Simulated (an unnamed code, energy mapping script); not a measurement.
## MnS in the zinc-blende structure: energy mapping under PBE+U (3.2 eV, AMF)

Aim: the exchange couplings of MnS in the zinc-blende structure from the energies of a few collinear orders, and the ordering temperature that they give.

Main program and level: unnamed code; PBE with U = 3.2 eV on Mn d, around mean field, ortho-atomic projectors, double counting around the mean field, starting moments of 5.0 μB; plane waves, U on orthogonalised atomic orbitals unless named otherwise, collinear spin, no spin–orbit coupling.

Report form: the programs' logs are mostly left out.

### Step 1. Set-up

Symmetry: F-43m, No. 216, cubic system. Conventional cell: a = 5.754 Å, b = 5.754 Å, c = 5.754 Å, α = 90.00°, β = 90.00°, γ = 90.00°. Nearest to Mn lie 4 S at 2.49 Å. Nearest to S lie 4 Mn at 2.49 Å. zincblende prototype, lattice guessed from radii. Farther neighbours and most contacts between anions are not listed.

This cell was built for the study (zincblende prototype, lattice guessed from radii), not taken from an experiment; the compound need not form in this structure.

The cell was relaxed beforehand in the unnamed code under PBE with U = 4 eV on Mn d, ortho-atomic projectors, from parallel moments.

The U corrects the self-interaction that lets semilocal functionals spread d and f electrons too far. Its value here is typed, not computed. Double counting around the mean field suits weakly correlated, itinerant shells better than the localised limit. Settings are also changed on purpose: double counting around the mean field, starting moments of 5.0 μB.

### Step 2. A run to fix the orbital filling

A corrected shell can settle in several orbital fillings. One parallel run, with an occupation width a fifth wider than the orders use, therefore is to supply the occupation matrices. All orders start from them.

input.yaml

```yaml
crystal:
  lattice:
    - [0.0, 2.876820651, 2.876820651]
    - [2.876820651, 0.0, 2.876820651]
    - [2.876820651, 2.876820651, 0.0]
  atoms:
    - { symbol: Mn, position: [0.0, 0.0, 0.0], spin: 5.0 }
    - { symbol: S, position: [0.25, 0.25, 0.25] }
magnetization:
  spin_polarized: true
kpoints:
  mp_grid: { grid: [8, 8, 8] }
hamiltonian:
  xc: pbe
  hubbard:
    sites: [{ species: Mn, l: d, u_eff: 3.2 }]
    double_counting: amf
    projectors: ortho-atomic
scf:
  occupations: { method: fermi_dirac, width: 0.06 }
output:
  eigenvalues: true
```

Command:

```console
$ dft run input.yaml --threads 4 --pin off --max-ram 8192MiB --backend cpu --events-out ev --progress --plain --runs-dir out
```

It took 1.5 s on 4 threads of Arm Neoverse V2, shared host; peak memory 0.33 GiB.

Read from the output:

```
final state                       : ferromagnetic
electrons in the corrected shells : 5.363 e
largest moment                    : 4.269 μB
```

### Step 3. Order 1: parallel, cell A of 4 atoms

The parallel order is the zero of energy for this cell and mesh.

input.yaml

```yaml
crystal:
  lattice:
    - [0.0, -2.876820651, -2.876820651]
    - [-2.876820651, 0.0, -2.876820651]
    - [2.876820651, 2.876820651, -5.753641302]
  atoms:
    - { symbol: Mn, position: [0.5, 0.5, 0.5], spin: 5.0 }
    - { symbol: Mn, position: [0.0, 0.0, 0.0], spin: 5.0 }
    - { symbol: S, position: [0.125, 0.125, 0.625] }
    - { symbol: S, position: [0.625, 0.625, 0.125] }
magnetization:
  spin_polarized: true
kpoints:
  mp_grid: { grid: [7, 7, 7] }
hamiltonian:
  xc: pbe
  hubbard:
    sites:
      - { species: Mn, l: d, u_eff: 3.2 }
      - { site: 0, l: d, u_eff: 3.2, starting_ns: [{ spin: up, occupation_matrix: mn1_major }, { spin: down, occupation_matrix: mn1_minor }] }
      - { site: 1, l: d, u_eff: 3.2, starting_ns: [{ spin: up, occupation_matrix: mn1_major }, { spin: down, occupation_matrix: mn1_minor }] }
    double_counting: amf
    projectors: ortho-atomic
    occupation_matrices:
      mn1_major:
        matrix:
          - [0.995, 0.0, 0.0, 0.0, 0.0]
          - [0.0, 0.99, 0.0, 0.0, 0.0]
          - [0.0, 0.0, 0.99, 0.0, 0.0]
          - [0.0, 0.0, 0.0, 0.995, 0.0]
          - [0.0, 0.0, 0.0, 0.0, 0.99]
      mn1_minor:
        matrix:
          - [0.033, 0.0, 0.0, 0.0, 0.0]
          - [0.0, 0.112, 0.0, 0.0, 0.0]
          - [0.0, 0.0, 0.112, 0.0, 0.0]
          - [0.0, 0.0, 0.0, 0.033, 0.0]
          - [0.0, 0.0, 0.0, 0.0, 0.112]
scf:
  occupations: { method: fermi_dirac, width: 0.05 }
output:
  eigenvalues: true
```

Elapsed: 8.6 s, on 4 threads; peak memory 0.51 GiB.

Spin moment in the sphere by atom:

```csv
atom,spin moment in the sphere (μB)
Mn1,4.27
Mn2,4.27
S3,0.12
S4,0.12
```

The run ends ferromagnetic.

### Step 4. Order 2: compensated +−, cell A of 4 atoms

This order reverses 6 of the 12 neighbours at 4.07 Å, 6 of the 6 neighbours at 5.75 Å and 12 of the 24 neighbours at 7.05 Å, counted for an average magnetic atom.

input.yaml: that of step 3 with these lines changed.

```diff
@@ -7,3 +7,3 @@
     - { symbol: Mn, position: [0.5, 0.5, 0.5], spin: 5.0 }
-    - { symbol: Mn, position: [0.0, 0.0, 0.0], spin: 5.0 }
+    - { symbol: Mn, position: [0.0, 0.0, 0.0], spin: -5.0 }
     - { symbol: S, position: [0.125, 0.125, 0.625] }
@@ -20,3 +20,3 @@
       - { site: 0, l: d, u_eff: 3.2, starting_ns: [{ spin: up, occupation_matrix: mn1_major }, { spin: down, occupation_matrix: mn1_minor }] }
-      - { site: 1, l: d, u_eff: 3.2, starting_ns: [{ spin: up, occupation_matrix: mn1_major }, { spin: down, occupation_matrix: mn1_minor }] }
+      - { site: 1, l: d, u_eff: 3.2, starting_ns: [{ spin: up, occupation_matrix: mn1_minor }, { spin: down, occupation_matrix: mn1_major }] }
     double_counting: amf
```

The job ended after 4.2 s (4 threads; peak memory 0.48 GiB; 16 s of CPU time).

Spin moment in the sphere by atom:

```csv
atom,spin moment in the sphere (μB)
Mn1,4.14
Mn2,-4.14
S3,0.05
S4,-0.05
```

The run ends antiferromagnetic, 165.34 meV a magnetic atom below the parallel order of its cell.

### Step 5. Run 3 (parallel; cell B, 4 atoms)

The parallel order again, as the reference for this cell.

This run holds the same structure in another cell (c 7.047 → 5.754 Å, α 73.2 → 90.0°, β 73.2 → 90.0°, γ 60.0 → 90.0°).

input.yaml

```yaml
crystal:
  lattice:
    - [0.0, -2.876820651, -2.876820651]
    - [0.0, 2.876820651, -2.876820651]
    - [5.753641302, 0.0, 0.0]
  atoms:
    - { symbol: Mn, position: [0.5, 0.5, 0.5], spin: 5.0 }
    - { symbol: Mn, position: [0.0, 0.0, 0.0], spin: 5.0 }
    - { symbol: S, position: [0.0, 0.5, 0.75] }
    - { symbol: S, position: [0.5, 0.0, 0.25] }
magnetization:
  spin_polarized: true
kpoints:
  mp_grid: { grid: [6, 6, 5] }
hamiltonian:
  xc: pbe
  hubbard:
    sites:
      - { species: Mn, l: d, u_eff: 3.2 }
      - { site: 0, l: d, u_eff: 3.2, starting_ns: [{ spin: up, occupation_matrix: mn1_major }, { spin: down, occupation_matrix: mn1_minor }] }
      - { site: 1, l: d, u_eff: 3.2, starting_ns: [{ spin: up, occupation_matrix: mn1_major }, { spin: down, occupation_matrix: mn1_minor }] }
    double_counting: amf
    projectors: ortho-atomic
    occupation_matrices:
      mn1_major:
        matrix:
          - [0.995, 0.0, 0.0, 0.0, 0.0]
          - [0.0, 0.99, 0.0, 0.0, 0.0]
          - [0.0, 0.0, 0.99, 0.0, 0.0]
          - [0.0, 0.0, 0.0, 0.995, 0.0]
          - [0.0, 0.0, 0.0, 0.0, 0.99]
      mn1_minor:
        matrix:
          - [0.033, 0.0, 0.0, 0.0, 0.0]
          - [0.0, 0.112, 0.0, 0.0, 0.0]
          - [0.0, 0.0, 0.112, 0.0, 0.0]
          - [0.0, 0.0, 0.0, 0.033, 0.0]
          - [0.0, 0.0, 0.0, 0.0, 0.112]
scf:
  occupations: { method: fermi_dirac, width: 0.05 }
output:
  eigenvalues: true
```

The job ended after 6.4 s (4 threads; peak memory 0.44 GiB; 24 s of CPU time).

The run ends ferromagnetic. For each magnetic atom its energy differs from the parallel run of the first cell by 0.19 meV, an error that one common reference would have brought in.

### Step 6. Run 4 (compensated +−; cell B, 4 atoms)

This order reverses 8 of the 12 neighbours at 4.07 Å, 0 of the 6 neighbours at 5.75 Å and 16 of the 24 neighbours at 7.05 Å, counted for an average magnetic atom.

input.yaml: that of step 5 with these lines changed.

```diff
@@ -7,3 +7,3 @@
     - { symbol: Mn, position: [0.5, 0.5, 0.5], spin: 5.0 }
-    - { symbol: Mn, position: [0.0, 0.0, 0.0], spin: 5.0 }
+    - { symbol: Mn, position: [0.0, 0.0, 0.0], spin: -5.0 }
     - { symbol: S, position: [0.0, 0.5, 0.75] }
@@ -20,3 +20,3 @@
       - { site: 0, l: d, u_eff: 3.2, starting_ns: [{ spin: up, occupation_matrix: mn1_major }, { spin: down, occupation_matrix: mn1_minor }] }
-      - { site: 1, l: d, u_eff: 3.2, starting_ns: [{ spin: up, occupation_matrix: mn1_major }, { spin: down, occupation_matrix: mn1_minor }] }
+      - { site: 1, l: d, u_eff: 3.2, starting_ns: [{ spin: up, occupation_matrix: mn1_minor }, { spin: down, occupation_matrix: mn1_major }] }
     double_counting: amf
```

It took 3.8 s on 4 threads; peak memory 0.43 GiB.

The run ends antiferromagnetic, 212.12 meV a magnetic atom below the parallel order of its cell.

### Step 7. Run 5 (parallel; cell C, 6 atoms)

A new cell needs its own zero of energy.

input.yaml

```yaml
crystal:
  lattice:
    - [0.0, 2.876820651, 2.876820651]
    - [-2.876820651, 0.0, -2.876820651]
    - [-5.753641302, -5.753641302, 5.753641302]
  atoms:
    - { symbol: Mn, position: [0.0, 0.0, 0.0], spin: 5.0 }
    - { symbol: Mn, position: [0.333333333, 0.666666667, 0.666666667], spin: 5.0 }
    - { symbol: Mn, position: [0.666666667, 0.333333333, 0.333333333], spin: 5.0 }
    - { symbol: S, position: [0.333333333, 0.666666667, 0.916666667] }
    - { symbol: S, position: [0.666666667, 0.333333333, 0.583333333] }
    - { symbol: S, position: [0.0, 0.0, 0.25] }
magnetization:
  spin_polarized: true
kpoints:
  mp_grid: { grid: [7, 7, 3] }
hamiltonian:
  xc: pbe
  hubbard:
    sites:
      - { species: Mn, l: d, u_eff: 3.2 }
      - { site: 0, l: d, u_eff: 3.2, starting_ns: [{ spin: up, occupation_matrix: mn1_major }, { spin: down, occupation_matrix: mn1_minor }] }
      - { site: 1, l: d, u_eff: 3.2, starting_ns: [{ spin: up, occupation_matrix: mn1_major }, { spin: down, occupation_matrix: mn1_minor }] }
      - { site: 2, l: d, u_eff: 3.2, starting_ns: [{ spin: up, occupation_matrix: mn1_major }, { spin: down, occupation_matrix: mn1_minor }] }
    double_counting: amf
    projectors: ortho-atomic
    occupation_matrices:
      mn1_major:
        matrix:
          - [0.995, 0.0, 0.0, 0.0, 0.0]
          - [0.0, 0.99, 0.0, 0.0, 0.0]
          - [0.0, 0.0, 0.99, 0.0, 0.0]
          - [0.0, 0.0, 0.0, 0.995, 0.0]
          - [0.0, 0.0, 0.0, 0.0, 0.99]
      mn1_minor:
        matrix:
          - [0.033, 0.0, 0.0, 0.0, 0.0]
          - [0.0, 0.112, 0.0, 0.0, 0.0]
          - [0.0, 0.0, 0.112, 0.0, 0.0]
          - [0.0, 0.0, 0.0, 0.033, 0.0]
          - [0.0, 0.0, 0.0, 0.0, 0.112]
scf:
  occupations: { method: fermi_dirac, width: 0.05 }
output:
  eigenvalues: true
```

Elapsed: 9.6 s, on 4 threads; peak memory 0.55 GiB.

The run ends ferromagnetic. For each magnetic atom its energy differs from the parallel run of the first cell by 0.05 meV, an error that one common reference would have brought in.

### Step 8. Order 6: uncompensated ++−, cell C of 6 atoms

This order reverses 4 of the 12 neighbours at 4.07 Å, 4 of the 6 neighbours at 5.75 Å and 12 of the 24 neighbours at 7.05 Å, counted for an average magnetic atom.

input.yaml: that of step 7 with these lines changed.

```diff
@@ -8,3 +8,3 @@
     - { symbol: Mn, position: [0.333333333, 0.666666667, 0.666666667], spin: 5.0 }
-    - { symbol: Mn, position: [0.666666667, 0.333333333, 0.333333333], spin: 5.0 }
+    - { symbol: Mn, position: [0.666666667, 0.333333333, 0.333333333], spin: -5.0 }
     - { symbol: S, position: [0.333333333, 0.666666667, 0.916666667] }
@@ -23,3 +23,3 @@
       - { site: 1, l: d, u_eff: 3.2, starting_ns: [{ spin: up, occupation_matrix: mn1_major }, { spin: down, occupation_matrix: mn1_minor }] }
-      - { site: 2, l: d, u_eff: 3.2, starting_ns: [{ spin: up, occupation_matrix: mn1_major }, { spin: down, occupation_matrix: mn1_minor }] }
+      - { site: 2, l: d, u_eff: 3.2, starting_ns: [{ spin: up, occupation_matrix: mn1_minor }, { spin: down, occupation_matrix: mn1_major }] }
     double_counting: amf
```

Elapsed: 9.2 s, on 4 threads; peak memory 0.57 GiB.

The run ends ferrimagnetic, 114.51 meV a magnetic atom below the parallel order of its cell.

### Step 9. Run 7 (parallel; cell D, 6 atoms)

This run holds the same structure in another cell (b 4.068 → 5.754 Å, c 9.966 → 7.047 Å, α 90.0 → 114.1°, β 90.0 → 106.8°, γ 120.0 → 90.0°).

input.yaml

```yaml
crystal:
  lattice:
    - [0.0, -2.876820651, -2.876820651]
    - [-5.753641302, 0.0, 0.0]
    - [2.876820651, 5.753641302, -2.876820651]
  atoms:
    - { symbol: Mn, position: [0.666666667, 0.666666667, 0.333333333], spin: 5.0 }
    - { symbol: Mn, position: [0.333333333, 0.333333333, 0.666666667], spin: 5.0 }
    - { symbol: Mn, position: [0.0, 0.0, 0.0], spin: 5.0 }
    - { symbol: S, position: [0.166666667, 0.416666667, 0.333333333] }
    - { symbol: S, position: [0.833333333, 0.083333333, 0.666666667] }
    - { symbol: S, position: [0.5, 0.75, 0.0] }
magnetization:
  spin_polarized: true
kpoints:
  mp_grid: { grid: [7, 7, 7] }
hamiltonian:
  xc: pbe
  hubbard:
    sites:
      - { species: Mn, l: d, u_eff: 3.2 }
      - { site: 0, l: d, u_eff: 3.2, starting_ns: [{ spin: up, occupation_matrix: mn1_major }, { spin: down, occupation_matrix: mn1_minor }] }
      - { site: 1, l: d, u_eff: 3.2, starting_ns: [{ spin: up, occupation_matrix: mn1_major }, { spin: down, occupation_matrix: mn1_minor }] }
      - { site: 2, l: d, u_eff: 3.2, starting_ns: [{ spin: up, occupation_matrix: mn1_major }, { spin: down, occupation_matrix: mn1_minor }] }
    double_counting: amf
    projectors: ortho-atomic
    occupation_matrices:
      mn1_major:
        matrix:
          - [0.995, 0.0, 0.0, 0.0, 0.0]
          - [0.0, 0.99, 0.0, 0.0, 0.0]
          - [0.0, 0.0, 0.99, 0.0, 0.0]
          - [0.0, 0.0, 0.0, 0.995, 0.0]
          - [0.0, 0.0, 0.0, 0.0, 0.99]
      mn1_minor:
        matrix:
          - [0.033, 0.0, 0.0, 0.0, 0.0]
          - [0.0, 0.112, 0.0, 0.0, 0.0]
          - [0.0, 0.0, 0.112, 0.0, 0.0]
          - [0.0, 0.0, 0.0, 0.033, 0.0]
          - [0.0, 0.0, 0.0, 0.0, 0.112]
scf:
  occupations: { method: fermi_dirac, width: 0.05 }
output:
  eigenvalues: true
```

The job ended after 34 s (4 threads; peak memory 0.94 GiB; 2.2 min of CPU time).

The run ends ferromagnetic. For each magnetic atom its energy differs from the parallel run of the first cell by -0.15 meV, an error that one common reference would have brought in.

### Step 10. Run 8 (uncompensated ++−; cell D, 6 atoms)

This order reverses 6.67 of the 12 neighbours at 4.07 Å, 2.67 of the 6 neighbours at 5.75 Å and 8 of the 24 neighbours at 7.05 Å, counted for an average magnetic atom.

input.yaml: that of step 9 with these lines changed.

```diff
@@ -8,3 +8,3 @@
     - { symbol: Mn, position: [0.333333333, 0.333333333, 0.666666667], spin: 5.0 }
-    - { symbol: Mn, position: [0.0, 0.0, 0.0], spin: 5.0 }
+    - { symbol: Mn, position: [0.0, 0.0, 0.0], spin: -5.0 }
     - { symbol: S, position: [0.166666667, 0.416666667, 0.333333333] }
@@ -23,3 +23,3 @@
       - { site: 1, l: d, u_eff: 3.2, starting_ns: [{ spin: up, occupation_matrix: mn1_major }, { spin: down, occupation_matrix: mn1_minor }] }
-      - { site: 2, l: d, u_eff: 3.2, starting_ns: [{ spin: up, occupation_matrix: mn1_major }, { spin: down, occupation_matrix: mn1_minor }] }
+      - { site: 2, l: d, u_eff: 3.2, starting_ns: [{ spin: up, occupation_matrix: mn1_minor }, { spin: down, occupation_matrix: mn1_major }] }
     double_counting: amf
```

The job ended after 34 s (4 threads; peak memory 0.95 GiB).

The run ends ferrimagnetic, 183.10 meV a magnetic atom below the parallel order of its cell.

### Step 11. Parallel start in cell E (6 atoms)

This run holds the same structure in another cell (b 5.754 → 4.068 Å, c 7.047 → 9.097 Å, α 114.1 → 102.9°, β 106.8 → 102.9°).

input.yaml

```yaml
crystal:
  lattice:
    - [0.0, 2.876820651, 2.876820651]
    - [0.0, 2.876820651, -2.876820651]
    - [-8.630461953, -2.876820651, 0.0]
  atoms:
    - { symbol: Mn, position: [0.0, 0.0, 0.0], spin: 5.0 }
    - { symbol: Mn, position: [0.333333333, 0.333333333, 0.666666667], spin: 5.0 }
    - { symbol: Mn, position: [0.666666667, 0.666666667, 0.333333333], spin: 5.0 }
    - { symbol: S, position: [0.416666667, 0.916666667, 0.833333333] }
    - { symbol: S, position: [0.75, 0.25, 0.5] }
    - { symbol: S, position: [0.083333333, 0.583333333, 0.166666667] }
magnetization:
  spin_polarized: true
kpoints:
  mp_grid: { grid: [7, 7, 7] }
hamiltonian:
  xc: pbe
  hubbard:
    sites:
      - { species: Mn, l: d, u_eff: 3.2 }
      - { site: 0, l: d, u_eff: 3.2, starting_ns: [{ spin: up, occupation_matrix: mn1_major }, { spin: down, occupation_matrix: mn1_minor }] }
      - { site: 1, l: d, u_eff: 3.2, starting_ns: [{ spin: up, occupation_matrix: mn1_major }, { spin: down, occupation_matrix: mn1_minor }] }
      - { site: 2, l: d, u_eff: 3.2, starting_ns: [{ spin: up, occupation_matrix: mn1_major }, { spin: down, occupation_matrix: mn1_minor }] }
    double_counting: amf
    projectors: ortho-atomic
    occupation_matrices:
      mn1_major:
        matrix:
          - [0.995, 0.0, 0.0, 0.0, 0.0]
          - [0.0, 0.99, 0.0, 0.0, 0.0]
          - [0.0, 0.0, 0.99, 0.0, 0.0]
          - [0.0, 0.0, 0.0, 0.995, 0.0]
          - [0.0, 0.0, 0.0, 0.0, 0.99]
      mn1_minor:
        matrix:
          - [0.033, 0.0, 0.0, 0.0, 0.0]
          - [0.0, 0.112, 0.0, 0.0, 0.0]
          - [0.0, 0.0, 0.112, 0.0, 0.0]
          - [0.0, 0.0, 0.0, 0.033, 0.0]
          - [0.0, 0.0, 0.0, 0.0, 0.112]
scf:
  occupations: { method: fermi_dirac, width: 0.05 }
output:
  eigenvalues: true
```

Run time: 21 s. Hardware: 4 threads; peak memory 0.72 GiB.

The run ends ferromagnetic. For each magnetic atom its energy differs from the parallel run of the first cell by -0.09 meV, an error that one common reference would have brought in.

[end of part 1 of 2]

[Logs and program files are shortened in this print: banners, set-up blocks, solver, clock and traceback lines can be left out without a mark of their own.]

[Logs are printed without paths, hosts, clocks, repeated set-up lines and the standing remarks that a program may print on its own settings, such as how far it seeks lower states.]

[Hosts, paths, dates, database ids (printed as entryN), source tags and the programs' standing remarks are cut or masked in the printed files.]

[Where a cell is said to come from a database of computed structures, the database is the Materials Project.]
